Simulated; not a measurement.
# Nb(110) / 6.0 Å vacuum / W(110): current against voltage, part 2 of 2

How does Nb(110) / 6.0 Å vacuum / W(110) conduct as the bias rises, and where does the voltage fall?

unnamed code; plane-wave DFT, LDA, PAW files; density and current solved under bias between two reservoirs (Landauer), atoms on ideal sites; PAW set soft_1 (the session's first sound run).

So far. Step 2 (The bias sweep): The biased cycles converged, and the potential of a lead differs from one period to the next by at most 72 meV, more than the few hundredths of an eV wanted.

## Step 4: The same junction, with changed settings

A repeat with a changed input, to see how far the result depends on it.

This step: plane-wave DFT, r2SCAN, PAW files; density and current solved under bias between two reservoirs (Landauer), atoms on ideal sites; changed: scf.convergence.dr2_threshold = 1e-08, hamiltonian.xc = "r2scan", hamiltonian.dispersion = "d3bjatm"; PAW set soft_1.

The input, input.yaml:

```yaml
crystal:
  lattice:
    - [1.65315, -2.3379071506, 0.0]
    - [1.65315, 2.3379071506, 0.0]
    - [0.0, 0.0, 65.9335080947]
  atoms:
    - { symbol: Nb, position: [0.0, 0.0, 0.1061675649] }
    - { symbol: Nb, position: [0.5, 0.5, 0.1416261234] }
    - { symbol: Nb, position: [0.0, 0.0, 0.1770846818] }
    - { symbol: Nb, position: [0.5, 0.5, 0.2125432403] }
    - { symbol: Nb, position: [0.0, 0.0, 0.2480017987] }
    - { symbol: Nb, position: [0.5, 0.5, 0.2834603572] }
    - { symbol: Nb, position: [0.0, 0.0, 0.3189189156] }
    - { symbol: Nb, position: [0.5, 0.5, 0.3543774741] }
    - { symbol: Nb, position: [0.0, 0.0, 0.3898360325] }
    - { symbol: Nb, position: [0.5, 0.5, 0.425294591] }
    - { symbol: Nb, position: [0.0, 0.0, 0.4607531494] }
    - { symbol: W, position: [0.0, 0.0, 0.5517539193] }
    - { symbol: W, position: [0.5, 0.5, 0.5828519662] }
    - { symbol: W, position: [0.0, 0.0, 0.6139500131] }
    - { symbol: W, position: [0.5, 0.5, 0.64504806] }
    - { symbol: W, position: [0.0, 0.0, 0.6761461069] }
    - { symbol: W, position: [0.5, 0.5, 0.7072441538] }
    - { symbol: W, position: [0.0, 0.0, 0.7383422007] }
    - { symbol: W, position: [0.5, 0.5, 0.7694402475] }
    - { symbol: W, position: [0.0, 0.0, 0.8005382944] }
    - { symbol: W, position: [0.5, 0.5, 0.8316363413] }
    - { symbol: W, position: [0.0, 0.0, 0.8627343882] }
    - { symbol: W, position: [0.5, 0.5, 0.8938324351] }
kpoints:
  mp_grid: { grid: [7, 7, 1] }
hamiltonian:
  xc: r2scan
  dispersion: d3bjatm
  pseudopotentials: { kind: paw, paw: { folder: soft_1 } }
scf:
  occupations: { method: fermi_dirac, width: 0.1 }
  max_iter: 80
  convergence: { dr2_threshold: 1.0e-08 }
output:
  current_voltage:
    leads: [[4, 6], [16, 18]]
    bias: [0.5, -0.5, 1.0, -1.0]
    kmesh: [16, 16]
    de: 0.036
    electrode_ends: [10, 11]
  write_potential: true
  write_density: true
  volumetric_format: npy
```

Run with:

```
$ dft run input.yaml --threads 4 --pin off --max-ram 15360MiB --backend cpu --events-out ev --progress --plain --runs-dir out
```

Numbers of over 12 decimals in the logs are rounded to 6 here.

What it wrote:

```text
[...]
Crystal: 23 atoms, lattice volume = 509.654 Å³
Basis set: ecut = 500 eV, 12879 PW (Γ), exchange–correlation on 96×96×1944 points (64 copies of the dense FFT grid, shifted against one another)
Bands: 187, of which v1, the nominal top of the filled ones, is band 156 counted from 1 (155 counted from 0)
Symmetry: 4 space group operations
[...]
k-points: 16 of 49
[...]
SCF iter   1: F=—  HF=-174986.590145 eV  |F-HF|=—  |Δ(HF+E_count)|=         —  Δρ=6.79e-2  dr2=4.05e2  dr2_τ=1.08e0  ethr=3.10e-3  ⟨swp⟩=8.7  Hψ=13083  notcnv=0  defer=1
[...]
SCF iter  14: F=-174977.660998 eV  HF=-174977.660998 eV  |F-HF|=1.75e-9  |Δ(HF+E_count)|=  4.95e-10  Δρ=3.10e-7  dr2=7.56e-10  dr2_τ=2.58e-11  ethr=3.22e-12  ⟨swp⟩=14.9  Hψ=9445  notcnv=0
SCF 1 converged in 14 iterations: F = -174977.660998 eV  dr2 = 7.56e-10
[...]
bias +0 V, iteration  1: dr2 1.16e-1 eV, mean Fermi level 14.2014 eV
bias +0 V, iteration  2: dr2 3.99e-3 eV, mean Fermi level 14.2026 eV
bias +0 V, iteration  3: dr2 6.05e-4 eV, mean Fermi level 14.2028 eV
bias +0 V, iteration  4: dr2 1.38e-4 eV, mean Fermi level 14.2031 eV
bias +0 V, iteration  5: dr2 1.10e-5 eV, mean Fermi level 14.2032 eV
bias +0 V, iteration  6: dr2 4.13e-7 eV, mean Fermi level 14.2032 eV
bias +0 V, iteration  7: dr2 6.40e-8 eV, mean Fermi level 14.2032 eV
bias +0 V, iteration  8: dr2 1.76e-8 eV, mean Fermi level 14.2032 eV
bias +0 V, iteration  9: dr2 1.27e-9 eV, mean Fermi level 14.2033 eV
bias +0.5 V, iteration  1: dr2 4.15e2 eV, mean Fermi level 14.1176 eV
bias +0.5 V, iteration  2: dr2 5.54e1 eV, mean Fermi level 14.1651 eV
bias +0.5 V, iteration  3: dr2 7.35e-1 eV, mean Fermi level 14.1945 eV
bias +0.5 V, iteration  4: dr2 8.97e-3 eV, mean Fermi level 14.1976 eV
bias +0.5 V, iteration  5: dr2 3.46e-4 eV, mean Fermi level 14.1982 eV
bias +0.5 V, iteration  6: dr2 1.53e-5 eV, mean Fermi level 14.1983 eV
bias +0.5 V, iteration  7: dr2 5.03e-6 eV, mean Fermi level 14.1984 eV
bias +0.5 V, iteration  8: dr2 6.72e-7 eV, mean Fermi level 14.1985 eV
bias +0.5 V, iteration  9: dr2 9.11e-8 eV, mean Fermi level 14.1985 eV
bias +0.5 V, iteration 10: dr2 9.72e-9 eV, mean Fermi level 14.1985 eV
bias -0.5 V, iteration  1: dr2 2.31e3 eV, mean Fermi level 14.4006 eV
bias -0.5 V, iteration  2: dr2 4.11e1 eV, mean Fermi level 14.2369 eV
bias -0.5 V, iteration  3: dr2 3.88e0 eV, mean Fermi level 14.2169 eV
bias -0.5 V, iteration  4: dr2 1.30e-1 eV, mean Fermi level 14.2103 eV
bias -0.5 V, iteration  5: dr2 4.11e-3 eV, mean Fermi level 14.2090 eV
bias -0.5 V, iteration  6: dr2 1.14e-3 eV, mean Fermi level 14.2088 eV
bias -0.5 V, iteration  7: dr2 2.60e-5 eV, mean Fermi level 14.2089 eV
bias -0.5 V, iteration  8: dr2 2.33e-6 eV, mean Fermi level 14.2088 eV
bias -0.5 V, iteration  9: dr2 1.44e-6 eV, mean Fermi level 14.2088 eV
bias -0.5 V, iteration 10: dr2 2.46e-8 eV, mean Fermi level 14.2088 eV
bias -0.5 V, iteration 11: dr2 4.05e-9 eV, mean Fermi level 14.2088 eV
bias +1 V, iteration  1: dr2 2.79e3 eV, mean Fermi level 14.0628 eV
bias +1 V, iteration  2: dr2 3.44e2 eV, mean Fermi level 14.1227 eV
bias +1 V, iteration  3: dr2 3.76e0 eV, mean Fermi level 14.1989 eV
bias +1 V, iteration  4: dr2 1.23e0 eV, mean Fermi level 14.2073 eV
bias +1 V, iteration  5: dr2 4.03e-2 eV, mean Fermi level 14.2017 eV
bias +1 V, iteration  6: dr2 3.13e-2 eV, mean Fermi level 14.2010 eV
bias +1 V, iteration  7: dr2 3.53e-3 eV, mean Fermi level 14.2010 eV
bias +1 V, iteration  8: dr2 1.94e-4 eV, mean Fermi level 14.2012 eV
bias +1 V, iteration  9: dr2 5.07e-5 eV, mean Fermi level 14.2013 eV
bias +1 V, iteration 10: dr2 2.51e-6 eV, mean Fermi level 14.2013 eV
[...]
bias -1 V, iteration  3: dr2 2.17e1 eV, mean Fermi level 14.2180 eV
bias -1 V, iteration  4: dr2 1.59e0 eV, mean Fermi level 14.2083 eV
bias -1 V, iteration  5: dr2 2.46e-2 eV, mean Fermi level 14.2076 eV
bias -1 V, iteration  6: dr2 1.27e-2 eV, mean Fermi level 14.2089 eV
bias -1 V, iteration  7: dr2 3.97e-4 eV, mean Fermi level 14.2096 eV
bias -1 V, iteration  8: dr2 5.46e-5 eV, mean Fermi level 14.2096 eV
bias -1 V, iteration  9: dr2 1.76e-5 eV, mean Fermi level 14.2097 eV
bias -1 V, iteration 10: dr2 3.42e-6 eV, mean Fermi level 14.2097 eV
bias -1 V, iteration 11: dr2 4.18e-7 eV, mean Fermi level 14.2097 eV
bias -1 V, iteration 12: dr2 2.23e-7 eV, mean Fermi level 14.2097 eV
bias -1 V, iteration 13: dr2 1.35e-8 eV, mean Fermi level 14.2097 eV
bias -1 V, iteration 14: dr2 1.81e-9 eV, mean Fermi level 14.2097 eV
transmission: 272 of 2701 steps passed
transmission: 541 of 2701 steps passed
[...]
transmission: 2774 of 2774 steps passed
[...]
SCF converged after 14 iterations
Free energy (F): -174977.660998 eV
[...]
Internal energy: -174976.898555 eV  (E = F + TS)
E sigma→0 (E₀):  -174977.279777 eV
Entropy (-TS):   -0.762443 eV (-33.150 meV/atom)
Fermi energy:    14.197656 eV
[...]
--- Band table (eV; the first three rows and the last of 16) ---
  k-point 0: bands = [... 152 lower, 14.1922, 14.2213, 14.2777, 14.4014, 14.4537, 14.4607, 14.5810, 14.6064, ... 27 higher]
  k-point 1: bands = [... 152 lower, 14.0036, 14.0977, 14.1549, 14.1586, 14.2039, 14.2377, 14.2715, 14.3307, ... 27 higher]
  k-point 2: bands = [... 152 lower, 13.7475, 13.8377, 13.8648, 13.9543, 13.9987, 14.0590, 14.1144, 14.1960, ... 27 higher]
  k-point 15: bands = [... 152 lower, 15.1837, 15.2430, 15.3070, 15.5391, 15.8789, 16.0009, 16.0060, 16.0430, ... 27 higher]
--- Current–voltage curve ---
[...]
electrodes : end at 30.38 and 36.38 Å
  density    : 314 bands, filled at a thermal energy of 1.000e-1 eV; current at 300 K
[...]
-0.5    -2.3481e-6          -2.8500e-6           -2.3359e-6       2.3705e-8     -0.482          -6.37e-3           51.3   11
[...]
-1    -3.3243e-6          -3.0591e-6           -3.3256e-6       6.4208e-8     -0.972          -1.34e-2           51.3   14
  At 0 V the conductance is 5.4194e-6 S, 7.0110e13 S/m².
```

The job ended after 51 min (4 threads of Arm Neoverse V1, shared host; peak memory 6.9 GiB).

Numbers from this step:

| Property | Result |
| --- | --- |
| free energy | -174977.6610 eV |
| energy at zero smearing | -174977.2798 eV |
| Fermi energy | 14.20 eV |
| conductance at 0 V | 7.01e13 S/m² |
| conductance at 0 V per cell | 0.06994 G₀ |
| current at 0.5 V | 2.79e-6 A |
| voltage drop at 0.5 V | 0.4657 V |
| current at -0.5 V | -2.35e-6 A |
| voltage drop at -0.5 V | -0.4825 V |
| current at 1 V | 4.50e-6 A |
| current at -1 V | -3.32e-6 A |
| voltage drop at -1 V | -0.9724 V |
| I/V at the lowest positive bias, per cell | 0.07206 G₀ |

Cell area 7.730 Å². The current through one cell, I by bias:

| bias (V) | current through one cell, I (μA) |
| --- | --- |
| -1.000 | -3.32 |
| -0.500 | -2.35 |
| 0.000 | 0 |
| 0.500 | 2.79 |
| 1.000 | 4.50 |

Curves for up to five of the biases; the window between the two Fermi levels is ±V/2. The transmission per spin, zone mean by energy, zero at the mean Fermi level; read off at these points:

| energy (eV) | 0 V | 0.5 V | -0.5 V | 1 V | -1 V |
| --- | --- | --- | --- | --- | --- |
| -0.792 | - | - | - | 0.00682 | 0.0677 |
| -0.720 | - | - | - | 0.0113 | 0.0455 |
| -0.648 | - | - | - | 0.0126 | 0.0510 |
| -0.540 | - | 0.0273 | 0.0374 | 0.0185 | 0.0592 |
| -0.468 | - | 0.0253 | 0.0406 | 0.0185 | 0.0518 |
| -0.396 | - | 0.0323 | 0.0357 | 0.0243 | 0.0506 |
| -0.324 | - | 0.0323 | 0.0439 | 0.0332 | 0.0567 |
| -0.252 | 0.0483 | 0.0437 | 0.0511 | 0.0586 | 0.0459 |
| -0.144 | 0.0679 | 0.0515 | 0.0661 | 0.0605 | 0.0276 |
| -0.072 | 0.0726 | 0.0582 | 0.0658 | 0.0696 | 0.0326 |
| 0.000 | 0.0688 | 0.0870 | 0.0598 | 0.0769 | 0.0432 |
| 0.072 | 0.0704 | 0.0799 | 0.0588 | 0.0692 | 0.0465 |
| 0.144 | 0.0737 | 0.0847 | 0.0631 | 0.0621 | 0.0369 |
| 0.180 | 0.0905 | 0.0847 | 0.0498 | 0.0740 | 0.0278 |
| 0.252 | 0.0754 | 0.0831 | 0.0426 | 0.0590 | 0.0330 |
| 0.324 | - | 0.0769 | 0.0414 | 0.0620 | 0.0546 |
| 0.396 | - | 0.0736 | 0.0286 | 0.0623 | 0.0487 |
| 0.468 | - | 0.0615 | 0.0372 | 0.0620 | 0.0414 |
| 0.540 | - | 0.0509 | 0.0496 | 0.0635 | 0.0388 |
| 0.648 | - | - | - | 0.0521 | 0.0537 |
| 0.720 | - | - | - | 0.0432 | 0.0414 |
| 0.792 | - | - | - | 0.0406 | 0.0439 |

The open channels of the leads at 0 V, zone mean by energy, zero at the Fermi level:

| energy (eV) | channels left | channels right |
| --- | --- | --- |
| -0.288 | 2.23 | 0.949 |
| -0.252 | 2.12 | 0.828 |
| -0.216 | 2.12 | 0.828 |
| -0.180 | 2.08 | 0.832 |
| -0.144 | 2.08 | 0.863 |
| -0.108 | 2.11 | 0.840 |
| -0.072 | 1.93 | 0.840 |
| -0.036 | 1.89 | 0.832 |
| 0.000 | 1.91 | 0.926 |
| 0.036 | 1.89 | 1.02 |
| 0.072 | 1.86 | 1.07 |
| 0.108 | 1.75 | 1.07 |
| 0.144 | 1.69 | 1.07 |
| 0.180 | 1.66 | 1.10 |
| 0.216 | 1.56 | 1.18 |
| 0.252 | 1.48 | 1.27 |
| 0.288 | 1.48 | 1.35 |

Hartree potential energy less that at 0 V, planar mean against z:

| z (Å) | 0.5 V (eV) | -0.5 V (eV) | 1 V (eV) | -1 V (eV) |
| --- | --- | --- | --- | --- |
| 2.5 | 0.130 | -0.125 | 0.269 | -0.260 |
| 5.0 | 0.240 | -0.238 | 0.489 | -0.484 |
| 7.5 | 0.245 | -0.245 | 0.498 | -0.493 |
| 10.0 | 0.244 | -0.244 | 0.496 | -0.492 |
| 12.5 | 0.244 | -0.244 | 0.497 | -0.493 |
| 15.0 | 0.242 | -0.242 | 0.494 | -0.490 |
| 17.5 | 0.236 | -0.237 | 0.485 | -0.485 |
| 20.0 | 0.226 | -0.236 | 0.473 | -0.483 |
| 22.5 | 0.228 | -0.235 | 0.477 | -0.479 |
| 25.0 | 0.231 | -0.237 | 0.476 | -0.479 |
| 27.5 | 0.227 | -0.237 | 0.460 | -0.467 |
| 30.0 | 0.228 | -0.230 | 0.447 | -0.462 |
| 32.5 | 0.0622 | -0.124 | 0.0803 | -0.217 |
| 35.0 | -0.188 | 0.215 | -0.426 | 0.454 |
| 37.5 | -0.222 | 0.226 | -0.469 | 0.468 |
| 40.0 | -0.229 | 0.238 | -0.479 | 0.484 |
| 42.5 | -0.238 | 0.246 | -0.482 | 0.492 |
| 45.0 | -0.235 | 0.245 | -0.480 | 0.491 |
| 47.5 | -0.237 | 0.244 | -0.480 | 0.491 |
| 50.0 | -0.245 | 0.249 | -0.490 | 0.498 |
| 52.5 | -0.252 | 0.254 | -0.498 | 0.504 |
| 55.0 | -0.254 | 0.255 | -0.501 | 0.506 |
| 57.5 | -0.254 | 0.256 | -0.502 | 0.507 |
| 60.0 | -0.258 | 0.259 | -0.509 | 0.513 |
| 62.5 | -0.173 | 0.178 | -0.336 | 0.349 |
| 65.0 | -0.0450 | 0.0505 | -0.0815 | 0.0933 |

With the changed settings the conductance at 0 V moves by 19 % from the earlier run's 5.9e13 S/m².

## Step 5: Summary of results

| Quantity | Value |
| --- | --- |
| conductance at 0 V | 5.9e13 S/m² |
| current density at -1 V | -4.05e13 A/m² |
| current density at -0.5 V | -2.47e13 A/m² |
| current density at 0.5 V | 3.22e13 A/m² |
| current density at 1 V | 5.43e13 A/m² |
| voltage drop at 1 V | 0.962 V |

The junction passes 5.4e13 A/m² at 1 V and has a conductance of 5.9e13 S/m² at 0 V. With 0.059 G0 per surface cell the junction lies between tunnelling and contact. 96.2 % of the bias falls between the cuts in the two leads at 1 V, the rest at the reservoirs. From 0.5 to 1 V in size, I/V changes by a factor of 0.84 on the positive branch (sublinear) and 0.82 on the negative one (sublinear). At ±1 V the current is 1.3 times larger when the lower lead has the higher Fermi level, and the half mesh gives the same sense (1.3). The leads' potential fails to repeat by up to 72 meV, more than the few hundredths of an eV wanted. On every other k-point the current differs by up to 23 % (at 0.5 V), so the mesh isn't converged. Spin-orbit coupling is left out, which matters for W. W(110) is stretched by 4.5 % in plane to fit Nb(110), at its own atomic volume.

[Logs are printed without paths, hosts, clocks, repeated set-up lines and the standing remarks that a program may print on its own settings, such as how far it seeks lower states.]

[Hosts, paths, dates, database ids (printed as entryN), source tags and the programs' standing remarks are cut or masked in the printed files.]
